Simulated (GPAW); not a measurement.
## SnC (honeycomb monolayer): sheet polarisability

Wanted: the sheet polarisability of SnC (honeycomb monolayer), with cost.

Calculated with GPAW 26.7.0; LDA and many-body steps on it, plane waves.

Report form: the programs' logs are mostly left out.

## (1) The starting structure

The cell holds 2 atoms: 1 Sn and 1 C. Cell: a = 3.528 Å, b = 3.528 Å, c = 11.400 Å, α = 90.0°, β = 90.0°, γ = 120.0°. Vacuum lies along c.

Structure file:

```cif
data_structure
_symmetry_space_group_name_H-M 'P 1'
_symmetry_Int_Tables_number 1
_cell_length_a 3.5281
_cell_length_b 3.5281
_cell_length_c 11.4000
_cell_angle_alpha 90.000
_cell_angle_beta 90.000
_cell_angle_gamma 120.000
_cell_volume 122.89
loop_
_atom_site_label
_atom_site_type_symbol
_atom_site_fract_x
_atom_site_fract_y
_atom_site_fract_z
_atom_site_occupancy
Sn1 Sn 0.33333 0.66667 0.50007 1
C2 C 0.66667 0.33333 0.49991 1
```

The structure was relaxed with LDA. The runs that relaxed it are not among those shown.

## (2) Empty states on the mesh, 15×15×1 mesh, 163 bands

This step: GPAW 26.7.0; DFT, LDA, plane waves, PAW.

The sums over transitions need many empty states on a uniform mesh; this step solves for them.

run.py

```python
import json
import numpy as np
from gpaw.mpi import world
from gpaw import GPAW

calc = GPAW('gs.gpw').fixed_density(kpts={'size': (15, 15, 1), 'gamma': True},
    nbands=190,
    convergence={'bands': 163},
    txt='nscf.txt')
calc.write('full.gpw', mode='all')
res = {}
kpts = calc.get_ibz_k_points()
res['kpts'] = kpts
res['eigenvalues'] = [calc.get_eigenvalues(kpt=k) for k in range(len(kpts))]
res['n_electrons'] = calc.get_number_of_electrons()

if world.rank == 0:
    with open('result.json', 'w') as f:
        json.dump(res, f, default=lambda x: x.tolist())
```

Started as:

```console
mpirun -n 4 gpaw python run.py
```

Run time: 2.9 min. Hardware: 4 MPI ranks of Arm Neoverse V1, shared host; peak memory 1.2 GiB; 12 min of CPU time.

This step gave:

| Item | Value |
| --- | --- |
| gap | 1.308 eV |
| k of the valence top | 0.3333, 0.3333, 0 |
| k of the conduction bottom | 0, 0, 0 |
| least direct gap | 1.891 eV |
| k points computed | 27 |
| lowest point of the top converged band, above the valence top | 66.2344 eV |

On this mesh the gap is 1.308 eV.

## (3) RPA response

The response function is computed on a frequency grid, with local fields up to the given cutoff.

This step: linear response, RPA, on LDA, plane waves, PAW.

run.py

```python
import json
import numpy as np
from gpaw.mpi import world
from gpaw.response.df import DielectricFunction

df = DielectricFunction('full.gpw',
    ecut=50,
    nbands=163,
    eta=0.2,
    frequencies={'type': 'nonlinear', 'domega0': 0.05, 'omega2': 10.0},
    intraband=False,
    truncation='2D',
    txt='df.txt')
res = {'optical': {}, 'eels': []}
for d in 'x':
    y0, y = df.get_polarizability(direction=d, xc='RPA', filename=None)
    res['optical'][d] = [y0.real, y0.imag, y.real, y.imag]
res['w'] = df.get_frequencies()
for q_c in [[0.0666666667, 0, 0], [0.2, 0, 0], [0.4666666667, 0, 0], [0.8, 0, 0], [1.2, 0, 0]]:
    res['eels'].append(df.get_eels_spectrum(q_c=q_c, xc='RPA', filename=None))

if world.rank == 0:
    with open('result.json', 'w') as f:
        json.dump(res, f, default=lambda x: x.tolist())
```

Started as:

```console
mpirun -n 4 gpaw python run.py
```

The job ended after 94 s (4 MPI ranks; peak memory 1.9 GiB; 6.3 min of CPU time).

Numbers from this step:

```
static polarisability of the sheet (Å) : 3.176
the same without local fields          : 3.336
```

The static value is 3.18.

The Im polarisability of the sheet has structure finer than the step of the table below, so its rows give means over 2 eV, whole bins alone (the curve runs from 0 to 39.8 eV). Peaks (eV: height): xx, no local fields 2.8: 5.94, 6.0: 3.10, 7.4: 2.45; xx, local fields 2.8: 5.57, 6.0: 3.02, 7.4: 2.09.

RPA, broadening 0.2 eV. The Im polarisability of the sheet by photon energy; means over each step:

| photon energy (eV) | xx, no local fields (Å) | xx, local fields (Å) |
| --- | --- | --- |
| 2 | 2.80 | 2.62 |
| 4 | 2.29 | 2.23 |
| 6 | 2.29 | 2.19 |
| 8 | 1.58 | 1.45 |
| 10 | 0.601 | 0.620 |
| 12 | 0.289 | 0.303 |
| 14 | 0.171 | 0.176 |
| 16 | 0.107 | 0.109 |
| 18 | 0.0800 | 0.0820 |
| 20 | 0.0509 | 0.0510 |
| 22 | 0.0676 | 0.0603 |
| 24 | 0.0809 | 0.0771 |
| 26 | 0.0494 | 0.0565 |
| 28 | 0.0524 | 0.0530 |
| 30 | 0.0395 | 0.0393 |
| 32 | 0.0373 | 0.0383 |
| 34 | 0.0329 | 0.0329 |
| 36 | 0.0311 | 0.0308 |
| 38 | 0.0347 | 0.0314 |

## (4) RPA response, local-field cutoff (15×15×1 mesh, 163 bands, screening to 100 eV, broadening 0.2 eV)

Edit run.py of step 3 so:

```diff
@@ -6,3 +6,3 @@
 df = DielectricFunction('full.gpw',
-    ecut=50,
+    ecut=100,
     nbands=163,
@@ -18,3 +18,3 @@
 res['w'] = df.get_frequencies()
-for q_c in [[0.0666666667, 0, 0], [0.2, 0, 0], [0.4666666667, 0, 0], [0.8, 0, 0], [1.2, 0, 0]]:
+for q_c in [[0.4666666667, 0, 0]]:
     res['eels'].append(df.get_eels_spectrum(q_c=q_c, xc='RPA', filename=None))
```

Started as:

```console
mpirun -n 4 gpaw python run.py
```

Wall time 45 s (4 MPI ranks); peak memory 5.7 GiB; 3 min of CPU time.

This step gave:

```
static polarisability of the sheet (Å) : 3.107
the same without local fields          : 3.336
```

The static value is 3.11.

## (5) RPA response, fewer bands (15×15×1 mesh, 11 bands, screening to 50 eV, broadening 0.2 eV)

Edit run.py of step 4 so:

```diff
@@ -6,4 +6,4 @@
 df = DielectricFunction('full.gpw',
-    ecut=100,
-    nbands=163,
+    ecut=50,
+    nbands=11,
     eta=0.2,
@@ -18,3 +18,3 @@
 res['w'] = df.get_frequencies()
-for q_c in [[0.4666666667, 0, 0]]:
+for q_c in []:
     res['eels'].append(df.get_eels_spectrum(q_c=q_c, xc='RPA', filename=None))
```

Started as:

```console
mpirun -n 4 gpaw python run.py
```

Elapsed: 4 s, on 4 MPI ranks; peak memory 0.52 GiB; 16 s of CPU time.

Numbers from this step:

```
static polarisability of the sheet (Å) : 2.798
the same without local fields          : 2.901
```

## (6) RPA response, scissors (15×15×1 mesh, 163 bands, screening to 50 eV, broadening 0.2 eV)

Edit run.py of step 5 so:

```diff
@@ -7,3 +7,3 @@
     ecut=50,
-    nbands=11,
+    nbands=163,
     eta=0.2,
@@ -12,2 +12,3 @@
     truncation='2D',
+    eshift=1.5,
     txt='df.txt')
```

Started as:

```console
mpirun -n 4 gpaw python run.py
```

The job ended after 12 s (4 MPI ranks; peak memory 1.8 GiB).

This step gave:

```yaml
static_polarisability_of_the_sheet_a: 2.237
the_same_without_local_fields: 2.333
```

The static value is 2.24.

The Im polarisability of the sheet has structure finer than the step of the table below, so its rows give means over 2 eV, whole bins alone (the curve runs from 0 to 39.8 eV). Peaks (eV: height): xx, no local fields 4.4: 5.79, 7.0: 3.20, 9.0: 2.39; xx, local fields 4.4: 5.62, 7.0: 3.04, 9.0: 2.11.

RPA, broadening 0.2 eV. Table of Im polarisability of the sheet by photon energy; means over each step:

```csv
photon energy (eV),"xx, no local fields (Å)","xx, local fields (Å)"
2,0.183,0.173
4,3.60,3.43
6,2.05,1.98
8,2.16,2.04
10,1.26,1.21
12,0.521,0.548
14,0.235,0.246
16,0.148,0.154
18,0.103,0.105
20,0.0719,0.0748
22,0.0524,0.0518
24,0.0778,0.0692
26,0.0715,0.0703
28,0.0491,0.0574
30,0.0476,0.0484
32,0.0394,0.0397
34,0.0359,0.0373
36,0.0332,0.0335
38,0.0308,0.0302
```

## (7) RPA response, more bands than the file holds (15×15×1 mesh, 489 bands, screening to 30 eV, broadening 0.2 eV)

Edit run.py of step 6 so:

```diff
@@ -6,4 +6,4 @@
 df = DielectricFunction('full.gpw',
-    ecut=50,
-    nbands=163,
+    ecut=30,
+    nbands=489,
     eta=0.2,
@@ -12,3 +12,2 @@
     truncation='2D',
-    eshift=1.5,
     txt='df.txt')
```

Started as:

```console
mpirun -n 4 gpaw python run.py
```

Elapsed: 12 s, on 4 MPI ranks; peak memory 0.63 GiB.

The run stopped with an error after 12 s.

The fault put into this input: more bands than the file holds.

## (8) The runs together

Times are wall times on 4 MPI ranks of Arm Neoverse V1, shared host, good to a factor of about two.

The polarisability of a sheet is α = (ε − 1) L / 4π, with L the height of the cell, and does not depend on L.

```
                                                                                               run  static polarisability (Å)  without local fields  time
                                                                                      RPA response                       3.18                  3.34  94 s
RPA response, local-field cutoff (15×15×1 mesh, 163 bands, screening to 100 eV, broadening 0.2 eV)                       3.11                  3.34  45 s
         RPA response, fewer bands (15×15×1 mesh, 11 bands, screening to 50 eV, broadening 0.2 eV)                       2.80                  2.90   4 s
           RPA response, scissors (15×15×1 mesh, 163 bands, screening to 50 eV, broadening 0.2 eV)                       2.24                  2.33  12 s
```

## (9) Results

```json
{"RPA response": "static polarisability (Å) 3.18", "RPA response, local-field cutoff (15×15×1 mesh, 163 bands, screening to 100 eV, broadening 0.2 eV)": "static polarisability (Å) 3.11", "RPA response, fewer bands (15×15×1 mesh, 11 bands, screening to 50 eV, broadening 0.2 eV)": "static polarisability (Å) 2.80", "RPA response, scissors (15×15×1 mesh, 163 bands, screening to 50 eV, broadening 0.2 eV)": "static polarisability (Å) 2.24"}
```

In words: In the optical limit the electronic static polarisability (Å) is 3.18, against 3.34 without local fields. RPA response, local-field cutoff (15×15×1 mesh, 163 bands, screening to 100 eV, broadening 0.2 eV): static polarisability (Å) = 3.11. RPA response, fewer bands (15×15×1 mesh, 11 bands, screening to 50 eV, broadening 0.2 eV): static polarisability (Å) = 2.80. RPA response, scissors (15×15×1 mesh, 163 bands, screening to 50 eV, broadening 0.2 eV): static polarisability (Å) = 2.24. ε(0) converges slowly with a Γ-centred mesh, and this one is not shown settled. Unless a shift is named, the levels are those of the density functional, and only a kernel with a long-range part can bind an exciton.

[Paths, hosts, dates, memory and timing lines, banners, echoed tables and standing remarks are left out of the program output.]

[Logs are printed without paths, hosts, clocks, repeated set-up lines and the standing remarks that a program may print on its own settings, such as how far it seeks lower states.]

[Runs of the session that timed out or met a known fault of the program may be left out.]

[Hosts, paths, dates, database ids (printed as entryN), source tags and the programs' standing remarks are cut or masked in the printed files.]
